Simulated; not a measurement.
# Sb (R-3m, 2 atoms in the cell) under biaxial strain in the (0001) plane, that of a and b

Wanted: the shifts of the zone-centre modes of Sb (R-3m, 2 atoms in the cell) with strain.

Main program and level: unnamed code; DFT LDA, scalar-relativistic, plane waves, PAW; PAW set soft_1.

Report form: the programs' logs are mostly left out.

## 1. The structure

The structure is trigonal, space group R-3m (No. 166). Conventional cell: a = 4.308 Å, b = 4.308 Å, c = 11.274 Å, α = 90.00°, β = 90.00°, γ = 120.00°. Nearest to Sb lie 3 Sb at 2.91 Å.

## 2. Relaxation

Harmonic phonons are second derivatives at a point where the forces vanish, and they are wanted at zero stress, so atoms and cell are relaxed first.

input.yaml

```yaml
crystal:
  lattice:
    - [2.1542, 1.2437279499, 3.758]
    - [-2.1542, 1.2437279499, 3.758]
    - [0.0, -2.4874558998, 3.758]
  atoms:
    - { symbol: Sb, position: [0.23349, 0.23349, 0.23349] }
    - { symbol: Sb, position: [0.76651, 0.76651, 0.76651] }
kpoints:
  mp_grid: { grid: [12, 12, 12] }
hamiltonian:
  xc: lda
  pseudopotentials: { kind: paw, paw: { folder: soft_1 }, xc_functional: pbe }
scf:
  occupations: { method: gaussian, width: 0.1 }
output:
  forces: true
  stress: true
  eigenvalues: true
  write_density: true
  write_potential: true
  elf: true
  volumetric_format: npy
relax:
  adjacent_minimum: "off"
  f_tol: 0.005
  max_steps: 80
  cell: { stress_tol: 0.05 }
```

Command:

```sh
$ dft run input.yaml --threads 4 --pin off --max-ram 10240MiB --backend cpu --events-out ev --progress --plain --runs-dir out
```

Run time: 48 s. Hardware: 4 threads of Intel Xeon at 2.50GHz (Skylake/Cascade Lake), shared host; peak memory 0.52 GiB; 2.9 min of CPU time.

Step by step:

```
step  energy less that of the first step (eV)  largest force component (eV/Å)  pressure (GPa)  volume (Å³)
   1                                   0.0000                          0.0471           -1.17        60.41
   2                                  -0.0076                          0.0829            0.68        58.08
   3                                  -0.0102                          0.0280            0.09        58.46
   4                                  -0.0103                          0.0457           -0.08        58.35
   5                                  -0.0106                          0.0065            0.01        58.35
   6                                  -0.0106                          0.0006            0.01        58.37
  7*                                  -0.0103                          0.0007            0.00        58.37
```

Relaxation steps marked * repeat the geometry before them on a plane-wave basis chosen anew for their cell, so energy and pressure can jump there.

The run keeps the 12 symmetry operations that it works with, so distortions that break them were not tested.

```
conventional cell, symmetrised  before   after  change
                         a (Å)   4.308   4.294  -0.3 %
                         b (Å)   4.308   4.294  -0.3 %
                         c (Å)  11.274  10.963  -2.8 %
              volume (Å³/atom)   30.21   29.18  -3.4 %
```

The atoms that moved most (Å, as changes of fractional coordinates times the final cell):

```
atom     dx     dy      dz  length
 Sb1  0.000  0.000   0.026   0.026
 Sb2  0.000  0.000  -0.026   0.026
```

The relaxed structure:

```cif
data_structure
_symmetry_space_group_name_H-M 'P 1'
_symmetry_Int_Tables_number 1
_cell_length_a 4.4162
_cell_length_b 4.4162
_cell_length_c 4.4162
_cell_angle_alpha 58.185
_cell_angle_beta 58.185
_cell_angle_gamma 58.185
_cell_volume 58.37
loop_
_atom_site_label
_atom_site_type_symbol
_atom_site_fract_x
_atom_site_fract_y
_atom_site_fract_z
_atom_site_occupancy
Sb1 Sb 0.23587 0.23587 0.23587 1
Sb2 Sb 0.76413 0.76413 0.76413 1
```

Numbers from this step:

```yaml
pressure: 0.002929 GPa
volume_per_atom: 29.18 Å³
gap_on_the_k_mesh: 0 eV
```

ELF in the ac plane of the conventional cell at fractional y = 0.000, with atoms of Sb within 0.2 Å of it. It is the smooth field of the valence electrons, not physical close to the nuclei.

Ten even steps from '0' (0.03) to '9' (0.62), each cell a mean:
```
00013566542100
22235677664322
55566766776655
55677766678765
12577644577631
01467421367520
13576311257642
67875323336777
87644566544568
22235677764222
00135788874200
00136899975200
00136899975200
00135788764210
44334677753334
88754455444688
56775321246775
01576411257631
01467532467520
23578655678643
56677766777765
44456676765544
11124667653211
00013456542100
```
Columns run along a (4.3 Å), rows up along c (11.0 Å), edges of the conventional cell, whose origin can differ from the input's. Atoms in or near the plane, at fractional coordinates: Sb at (0.00, 0.24), Sb at (0.00, 0.76).

Electrostatic potential energy in the ac plane of the conventional cell at fractional y = 0.000, with atoms of Sb within 0.2 Å of it. With pseudopotentials it is smooth inside the atoms' cores, unlike the true potential.

Ten even steps from '_' (-30 eV) to '@' (14 eV), each cell a mean:
```
@@@@@@@@@@@@@@@@@@@@@@@@@@@@
@@@@@@@@@@%%%%%%%%@@@@@@@@@@
%%%%@@@@@@%%%%%%%%@@@@@@@@%%
--==##%%@@@@%%%%@@@@%%%%**==
____::**%%@@@@@@@@@@%%==..__
______++%%@@@@@@@@@@##::____
____::**%%@@@@@@@@@@%%==..__
==++##%%@@@@@@@@@@@@@@%%**==
%%@@@@@@@@@@@@@@@@@@@@@@@@@@
@@@@@@@@@@@@%%%%%%@@@@@@@@@@
@@@@@@@@@@%%%%%%%%@@@@@@@@@@
@@@@@@@@@@%%%%%%%%@@@@@@@@@@
@@@@@@@@@@%%%%%%%%@@@@@@@@@@
@@@@@@@@@@%%%%%%%%@@@@@@@@@@
@@@@@@@@@@@@%%%%%%@@@@@@@@@@
%%%%%%@@@@@@@@@@@@@@@@@@%%%%
..::++%%@@@@@@@@@@@@%%##==::
____..++%%@@@@@@@@@@##--____
____..++%%@@@@@@@@@@##--____
__..--##%%@@@@@@@@@@%%++::__
**##%%%%@@@@%%%%%%@@@@%%##**
@@@@@@@@@@%%%%%%%%@@@@@@@@@@
@@@@@@@@@@@@%%%%%%@@@@@@@@@@
@@@@@@@@@@@@@@@@@@@@@@@@@@@@
```
Columns run along a (4.3 Å; values clipped at the 3rd and 97th percentile), rows up along c (11.0 Å), edges of the conventional cell, whose origin can differ from the input's. Atoms in or near the plane, at fractional coordinates: Sb at (0.00, 0.24), Sb at (0.00, 0.76).

Valence density in the ac plane of the conventional cell at fractional y = 0.000, with atoms of Sb within 0.2 Å of it. It is the smooth field of the valence electrons, not physical close to the nuclei.

Ten steps, logarithmic in the rise over the least value, from '0' (0 e/Å³) to '9' (14 e/Å³), each cell a mean:
```
00000111110000
00001111111000
11111111111111
43221111111233
87532111112368
98632100012479
87521000012368
43211000011234
11111111111111
00001112111000
00001122211000
00001222211000
00001222211000
00001122211000
00001111111000
22111111111112
54321000011245
98531100012478
98632100112479
76421111112356
22211111111222
11111112111111
00001111110000
00000111110000
```
Columns run along a (4.3 Å), rows up along c (11.0 Å), edges of the conventional cell, whose origin can differ from the input's. Atoms in or near the plane, at fractional coordinates: Sb at (0.00, 0.24), Sb at (0.00, 0.76).

In this step the volume went from 30.21 to 29.18 Å³/atom.

## 3. Tight relaxation

Phonons need small forces and stress, so the relaxation is finished with tight tolerances on 12×12×12 k points.

input.yaml, the sections that differ from step 2:

```yaml
crystal:
  lattice:
    - [2.1472471412, 1.239713715, 3.6544875606]
    - [-2.1472471412, 1.239713715, 3.6544875606]
    - [0.0, -2.4794274299, 3.6544875606]
  atoms:
    - { symbol: Sb, position: [0.2358739068, 0.2358739068, 0.2358739068] }
    - { symbol: Sb, position: [0.7641260932, 0.7641260932, 0.7641260932] }
scf:
  occupations: { method: methfessel_paxton, width: 0.2 }
output:
  forces: true
  stress: true
  eigenvalues: true
relax:
  adjacent_minimum: "off"
  f_tol: 0.001
  max_steps: 60
  cell: { stress_tol: 0.01 }
# kpoints, hamiltonian: as in step 2
```

Run time: 25 s. Hardware: 4 threads; peak memory 0.51 GiB; 92 s of CPU time.

Little changed from the start: no atom moved by 0.005 Å and no cell edge by 0.1 %.

This step gave:

```yaml
pressure: -8.60e-4 GPa
volume_per_atom: 29.20 Å³
```

The largest force component left is 0.32 meV/Å and the pressure is -0.001 GPa, within the tolerances set. The cell now holds 29.20 Å³/atom.

## 4. Modes at rest

The force constants come from the linear response of the density to a displacement.

The modes at rest are the reference of the series.

input.yaml, the sections that differ from step 3:

```yaml
crystal:
  lattice:
    - [2.1477240465, 1.2399890564, 3.6543040137]
    - [-2.1477240465, 1.2399890564, 3.6543040137]
    - [0.0, -2.4799781127, 3.6543040137]
  atoms:
    - { symbol: Sb, position: [0.2358116615, 0.2358116615, 0.2358116615] }
    - { symbol: Sb, position: [0.7641883385, 0.7641883385, 0.7641883385] }
output:
  eigenvalues: true
phonons:
  method: dfpt
# kpoints, hamiltonian, scf: as in step 3
# relax: removed
```

It took 84 s on 4 threads; peak memory 1.6 GiB; 4.9 min of CPU time.

Numbers from this step:

```yaml
sum_rule_residual_before_enforcement: 3.34e-5 eV/Å²
point_group: -3m
highest_optical_mode_at_the_zone_centre_no_lo_to_term: 142.5 cm⁻¹
lowest_optical_zone_centre_mode: 91.14 cm⁻¹
```

Patterns of degenerate modes are one choice out of their space. Modes at Γ:

```
mode  frequency (cm⁻¹)  symmetry
   1               0.0  acoustic
   2               0.0  acoustic
   3               0.0  acoustic
   4              91.1        Eg
   5              91.1        Eg
   6             142.5       A1g
```

Displacements in mode 5 (91.1 cm⁻¹), the largest set to 1:
```
Sb1  0.00  1.00  0.00
Sb2  0.00 -1.00  0.00
```

Displacements in mode 6 (142.5 cm⁻¹), the largest set to 1:
```
Sb1  0.00  0.00  1.00
Sb2  0.00  0.00 -1.00
```

Before it was imposed, the acoustic sum rule was missed by 3.3e-5 eV/Å². Small misses are needed for a sound result but don't prove that mesh and cutoff are converged. The lowest optical mode is real, 91.1 cm⁻¹.

## 5. Relaxation of a member: biaxial strain of +4 % in the (0001) plane, that of a and b

The cell takes a biaxial strain of +4 % in the (0001) plane, that of a and b. The strained lengths are held, while the rest of the cell and the atoms relax.

input.yaml, the sections that differ from step 4:

```yaml
crystal:
  lattice:
    - [2.2336330083, 1.2895886187, 3.5450682227]
    - [-2.2336330083, 1.2895886187, 3.5450682227]
    - [0.0, -2.5791772373, 3.5450682228]
  atoms:
    - { symbol: Sb, position: [0.235612758, 0.235612758, 0.235612758] }
    - { symbol: Sb, position: [0.764387242, 0.764387242, 0.764387242] }
  conventional_axes: [[1, -1, 0], [0, 1, -1], [1, 1, 1]]
output:
  forces: true
  stress: true
  eigenvalues: true
relax:
  adjacent_minimum: "off"
  f_tol: 0.001
  max_steps: 60
  cell: { stress_tol: 0.01, fix: [a, b, gamma] }
# kpoints, hamiltonian, scf: as in step 4
# phonons: removed
```

The job ended after 41 s (4 threads; peak memory 0.51 GiB; 2.4 min of CPU time).

Relaxation path:

```
step  energy less that of the first step (eV)  largest force component (eV/Å)  pressure (GPa)  volume (Å³)
   1                                   0.0000                          0.0524           -3.05        61.27
   2                                  -0.0008                          0.0699           -2.40        60.59
   3                                  -0.0014                          0.0156           -2.63        60.77
   4                                  -0.0015                          0.0032           -2.59        60.63
   5                                  -0.0015                          0.0000           -2.59        60.62
  6*                                  -0.0014                          0.0000           -2.59        60.62
```

Relaxation steps marked * repeat the geometry before them on a plane-wave basis chosen anew for their cell, so energy and pressure can jump there.

The run keeps the 12 symmetry operations that it works with, so distortions that break them were not tested.

```
conventional cell, symmetrised  before   after  change
                         a (Å)   4.467   4.467  -0.0 %
                         b (Å)   4.467   4.467  -0.0 %
                         c (Å)  10.635  10.522  -1.1 %
              volume (Å³/atom)   30.63   30.31  -1.1 %
```

Final coordinates:

```cif
data_structure
_symmetry_space_group_name_H-M 'P 1'
_symmetry_Int_Tables_number 1
_cell_length_a 4.3537
_cell_length_b 4.3537
_cell_length_c 4.3537
_cell_angle_alpha 61.734
_cell_angle_beta 61.734
_cell_angle_gamma 61.734
_cell_volume 60.62
loop_
_atom_site_label
_atom_site_type_symbol
_atom_site_fract_x
_atom_site_fract_y
_atom_site_fract_z
_atom_site_occupancy
Sb1 Sb 0.23561 0.23561 0.23561 1
Sb2 Sb 0.76439 0.76439 0.76439 1
```

This step gave:

| Item | Value |
| --- | --- |
| pressure | -2.591 GPa |
| volume per atom | 30.31 Å³ |

The largest force component left is 0.0089 meV/Å.

## 6. Modes of this member: biaxial strain of +4 % in the (0001) plane, that of a and b

The zone-centre modes follow for biaxial strain of +4 % in the (0001) plane, that of a and b.

input.yaml, the sections that differ from step 5:

```yaml
crystal:
  lattice:
    - [2.2336330083, 1.2895886187, 3.5074818054]
    - [-2.2336330083, 1.2895886187, 3.5074818054]
    - [0.0, -2.5791772372, 3.5074818055]
  atoms:
    - { symbol: Sb, position: [0.235608253, 0.235608253, 0.235608253] }
    - { symbol: Sb, position: [0.764391747, 0.764391747, 0.764391747] }
output:
  eigenvalues: true
phonons:
  method: dfpt
# kpoints, hamiltonian, scf: as in step 5
# relax: removed
```

Run time: 86 s. Hardware: 4 threads; peak memory 1.6 GiB; 4.9 min of CPU time.

This step gave:

```yaml
sum_rule_residual_before_enforcement: 3.89e-5 eV/Å²
highest_optical_mode_at_the_zone_centre_no_lo_to_term: 126.2 cm⁻¹
lowest_optical_zone_centre_mode: 41.25 cm⁻¹
```

Patterns of degenerate modes are one choice out of their space. Modes at Γ:

```
mode  frequency (cm⁻¹)  symmetry
   1               0.0  acoustic
   2               0.0  acoustic
   3               0.0  acoustic
   4              41.2        Eg
   5              41.2        Eg
   6             126.2       A1g
```

Displacements in mode 5 (41.2 cm⁻¹), the largest set to 1:
```
Sb1  0.00 -1.00  0.00
Sb2  0.00  1.00  0.00
```

Displacements in mode 6 (126.2 cm⁻¹), the largest set to 1:
```
Sb1  0.00  0.00  1.00
Sb2  0.00  0.00 -1.00
```

The lowest optical mode is real, 41.2 cm⁻¹, and the highest lies at 126.2 cm⁻¹.

For the highest optical mode at the zone centre (no LO-TO term), step 4 gave 143 cm⁻¹; this run, with strain 4 %, gives 126 cm⁻¹ (-11 %).

## 7. Relaxation of a member: biaxial strain of -4 % in the (0001) plane, that of a and b

The cell takes a biaxial strain of -4 % in the (0001) plane, that of a and b. The strained lengths are held, while the rest of the cell and the atoms relax.

input.yaml, the sections that differ from step 6:

```yaml
crystal:
  lattice:
    - [2.0618150845, 1.1903894941, 3.7842208351]
    - [-2.0618150845, 1.1903894941, 3.7842208351]
    - [0.0, -2.3807789882, 3.7842208351]
  atoms:
    - { symbol: Sb, position: [0.2367987772, 0.2367987772, 0.2367987772] }
    - { symbol: Sb, position: [0.7632012228, 0.7632012228, 0.7632012228] }
  conventional_axes: [[1, -1, 0], [0, 1, -1], [1, 1, 1]]
output:
  forces: true
  stress: true
  eigenvalues: true
relax:
  adjacent_minimum: "off"
  f_tol: 0.001
  max_steps: 60
  cell: { stress_tol: 0.01, fix: [a, b, gamma] }
# kpoints, hamiltonian, scf: as in step 6
# phonons: removed
```

Wall time 36 s (4 threads); peak memory 0.5 GiB.

(Continued in part 2 of 2.)

[Logs are printed without paths, hosts, clocks, repeated set-up lines and the standing remarks that a program may print on its own settings, such as how far it seeks lower states.]

[Hosts, paths, dates, database ids (printed as entryN), source tags and the programs' standing remarks are cut or masked in the printed files.]
